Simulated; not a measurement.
# The In2O2 bilayer (AB) between two gates, part 2 of 2

Aim: charge, voltage and capacitance of the In2O2 bilayer (AB) in a field-effect set-up.

Plane-wave DFT, PBE-D3(BJ), built-in PAW (the session's first sound run).

So far. Step 8 (Gated layer, added electrons 11×10¹³ per cm², start …): Against the uncharged case this takes +4.69 V.

### Step 9. Gated layer, added electrons -2×10¹³ per cm²

input.yaml

```yaml
crystal:
  lattice:
    - [3.4625899848, 0.0, 0.0]
    - [-1.7312949924, 2.9986908897, 0.0]
    - [0.0, 0.0, 52.9686126976]
  atoms:
    - { symbol: O, position: [0.3333333333, 0.6666666667, 0.3983491152] }
    - { symbol: In, position: [0.0, 0.0, 0.4128722935] }
    - { symbol: In, position: [0.0, 0.0, 0.4664573873] }
    - { symbol: O, position: [0.3333333333, 0.6666666667, 0.4809653676] }
    - { symbol: O, position: [0.6666666667, 0.3333333333, 0.5197056758] }
    - { symbol: In, position: [0.3333333333, 0.6666666667, 0.533330418] }
    - { symbol: In, position: [0.3333333333, 0.6666666667, 0.587033226] }
    - { symbol: O, position: [0.6666666667, 0.3333333333, 0.6016508848] }
  periodic: [true, true, false]
  symmetry: { detect: true }
total_charge: 0.020766
kpoints:
  mp_grid: { grid: [36, 36, 1] }
  band_path:
    path: [[0, 0, 0], [0.5, 0, 0], [0.33333333, 0.33333333, 0], [0, 0, 0]]
    npoints: 16
hamiltonian:
  xc: pbe
  dispersion: d3bj
scf:
  occupations: { method: fermi_dirac, width: 0.05 }
  convergence: { dr2_threshold: 1.0e-10 }
output:
  forces: true
  eigenvalues: true
  dos: { projected: true, e_range: [-3, 3], de: 0.01 }
  write_potential: true
  write_density: true
  volumetric_format: npy
  elf: true
external_charges:
  - { charge: 0, barrier: 10, axis: 3, height: 35.369, sigma: 0.25 }
  - { charge: -0.010383, axis: 3, height: 36.869, sigma: 0.5 }
  - { charge: 0, barrier: 10, axis: 3, height: 17.6, sigma: 0.25 }
  - { charge: -0.010383, axis: 3, height: 16.1, sigma: 0.5 }
```

Run with:

```sh
> dft run input.yaml --threads 4 --pin off --max-ram 12288MiB --backend cpu --events-out ev --progress --plain --runs-dir out
```

The job ended after 3.2 min (4 threads of Arm Neoverse V1, shared host; peak memory 2.3 GiB; 13 min of CPU time).

Against the uncharged case this takes -0.84 V.

### Step 10. Gated layer, added electrons -6×10¹³ per cm²

input.yaml: that of step 9 with these lines changed.

```diff
@@ -16,3 +16,3 @@
   symmetry: { detect: true }
-total_charge: 0.020766
+total_charge: 0.0623
 kpoints:
@@ -38,4 +38,4 @@
   - { charge: 0, barrier: 10, axis: 3, height: 35.369, sigma: 0.25 }
-  - { charge: -0.010383, axis: 3, height: 36.869, sigma: 0.5 }
+  - { charge: -0.03115, axis: 3, height: 36.869, sigma: 0.5 }
   - { charge: 0, barrier: 10, axis: 3, height: 17.6, sigma: 0.25 }
-  - { charge: -0.010383, axis: 3, height: 16.1, sigma: 0.5 }
+  - { charge: -0.03115, axis: 3, height: 16.1, sigma: 0.5 }
```

Run time: 3.7 min. Hardware: 4 threads; peak memory 2.3 GiB.

Against the uncharged case this takes -2.52 V.

### Step 11. The series together

This step: plane-wave DFT, PBE-D3(BJ), built-in PAW; charging by gates.

The potential behind each gate is read from every run and counted from the uncharged case.

Voltage on the gate against the layer's Fermi level, from the uncharged case, mean of the two gates. Gate voltage against added electrons:

```
added electrons (10¹³ per cm²)  gate voltage (V)
                         -6.00             -2.52
                         -2.00            -0.838
                          0.00                 0
                          1.00             0.419
                          2.00             0.837
                          4.00              1.68
                          7.00              2.95
                         11.00              4.69
```

Charge step over voltage step between neighbouring densities. Table of total capacitance by added electrons:

```
added electrons (10¹³ per cm²)  total capacitance (µF/cm²)
                         -4.00                        3.82
                         -1.00                        3.82
                          0.50                        3.82
                          1.50                        3.83
                          3.00                        3.82
                          5.50                        3.77
                          9.00                        3.70
```

By hand: 10¹³ electrons per cm² are 0.001 e/Å², which by Gauss's law end a field of 0.181 V/Å. At 11×10¹³ electrons per cm², shared by two gates, the field towards a gate is 0.995 V/Å, which over the 5 Å from the outer atoms would drop 4.98 V; the run needs 4.69 V.

### Step 12. A changed input

This step: plane-wave DFT, PBE-D3(BJ), built-in PAW, but for the change named below.

A run with a changed input: it repeats the earlier run at 1 × 10¹³ added electrons per cm² with scf.mixing.algorithm to msr1, scf.mixing.beta to 0.2, scf.mixing.ndim to 8 and hamiltonian.xc from pbe to pbesol.

input.yaml: that of step 10 with these lines changed.

```diff
@@ -16,10 +16,7 @@
   symmetry: { detect: true }
-total_charge: 0.0623
+total_charge: -0.010384
 kpoints:
   mp_grid: { grid: [36, 36, 1] }
-  band_path:
-    path: [[0, 0, 0], [0.5, 0, 0], [0.33333333, 0.33333333, 0], [0, 0, 0]]
-    npoints: 16
 hamiltonian:
-  xc: pbe
+  xc: pbesol
   dispersion: d3bj
@@ -28,2 +25,3 @@
   convergence: { dr2_threshold: 1.0e-10 }
+  mixing: { algorithm: msr1, beta: 0.2, ndim: 8 }
 output:
@@ -31,3 +29,2 @@
   eigenvalues: true
-  dos: { projected: true, e_range: [-3, 3], de: 0.01 }
   write_potential: true
@@ -35,7 +32,6 @@
   volumetric_format: npy
-  elf: true
 external_charges:
   - { charge: 0, barrier: 10, axis: 3, height: 35.369, sigma: 0.25 }
-  - { charge: -0.03115, axis: 3, height: 36.869, sigma: 0.5 }
+  - { charge: 0.005192, axis: 3, height: 36.869, sigma: 0.5 }
   - { charge: 0, barrier: 10, axis: 3, height: 17.6, sigma: 0.25 }
-  - { charge: -0.03115, axis: 3, height: 16.1, sigma: 0.5 }
+  - { charge: 0.005192, axis: 3, height: 16.1, sigma: 0.5 }
```

The job ended after 2.7 min (4 threads; peak memory 2.4 GiB; 11 min of CPU time).

Numbers from this step:

```
energy at zero smearing                                                             : -24345.1522 eV
potential beyond the upper barrier and gate, less the barrier, from the Fermi level : 5.932 eV
```

Force by atom:

```
atom  x (eV/Å)  y (eV/Å)  z (eV/Å)   size
  O1     0.000     0.000     0.204  0.204
 In2     0.000     0.000    -0.013  0.013
 In3     0.000     0.000     0.120  0.120
  O4     0.000     0.000    -0.095  0.095
  O5     0.000     0.000     0.141  0.141
 In6     0.000     0.000    -0.172  0.172
 In7     0.000     0.000     0.022  0.022
  O8     0.000     0.000    -0.207  0.207
```

```
                                                                                quantity  this run  earlier run  difference
potential beyond the upper barrier and gate, less the barrier, from the Fermi level (eV)     5.932        5.861       0.071
```

It moves by +0.0708 eV.

### Step 13. Varying the input

This step: plane-wave DFT, PBE-D3(BJ), built-in PAW.

Another changed input: it repeats the earlier run at 1 × 10¹³ added electrons per cm² with scf.mixing.algorithm to anderson, scf.mixing.beta to 0.3 and scf.mixing.ndim to 4.

input.yaml: that of step 12 with these lines changed.

```diff
@@ -20,3 +20,3 @@
 hamiltonian:
-  xc: pbesol
+  xc: pbe
   dispersion: d3bj
@@ -25,3 +25,3 @@
   convergence: { dr2_threshold: 1.0e-10 }
-  mixing: { algorithm: msr1, beta: 0.2, ndim: 8 }
+  mixing: { algorithm: anderson, beta: 0.3, ndim: 4 }
 output:
```

Wall time 3 min (4 threads); peak memory 2.3 GiB.

Numbers from this step:

```
energy at zero smearing                                                             : -24661.4298 eV
potential beyond the upper barrier and gate, less the barrier, from the Fermi level : 5.861 eV
```

```
                                                                                quantity  this run  earlier run  difference
potential beyond the upper barrier and gate, less the barrier, from the Fermi level (eV)     5.861        5.861      4.3e-5
```

Nothing in the table moves by 0.01 in its unit. The run took 18 SCF cycles against 15.

### Step 14. What came out

| Property | Result |
| --- | --- |
| gap with uncharged gates | none |
| gate voltage at 6×10¹³ holes per cm² | -2.52 V |
| gate voltage at 11×10¹³ electrons per cm² | +4.69 V |
| total capacitance near 9×10¹³ electrons per cm² | 3.70 µF/cm² |

**Reading.** Putting 11×10¹³ electrons per cm² on the layer takes +4.69 V on the gates; how far the Fermi level moves against the bands is taken for single layers without spin and with an even electron count alone. Plates 5 Å apart on both sides would give 3.54 µF/cm² in vacuum; the computed total runs from 3.7 to 3.83 µF/cm². A value over that of the plates means that the screening charge has its centre outside the outer atoms; a low density of states works the other way. Few carriers sample few k-points, so the slopes at the lowest densities depend on the mesh and on the temperature. The gates are charged sheets behind model barriers, not atoms. Spin-orbit coupling is left out, which matters for the bands of elements this heavy.

[Logs are printed without paths, hosts, clocks, repeated set-up lines and the standing remarks that a program may print on its own settings, such as how far it seeks lower states.]

[Hosts, paths, dates, database ids (printed as entryN), source tags and the programs' standing remarks are cut or masked in the printed files.]

[Maps of the electrostatic potential energy from the program leave out the sawtooth potential of an applied field or a dipole correction, so their vacuum need not be flat; planar profiles and work functions include it.]
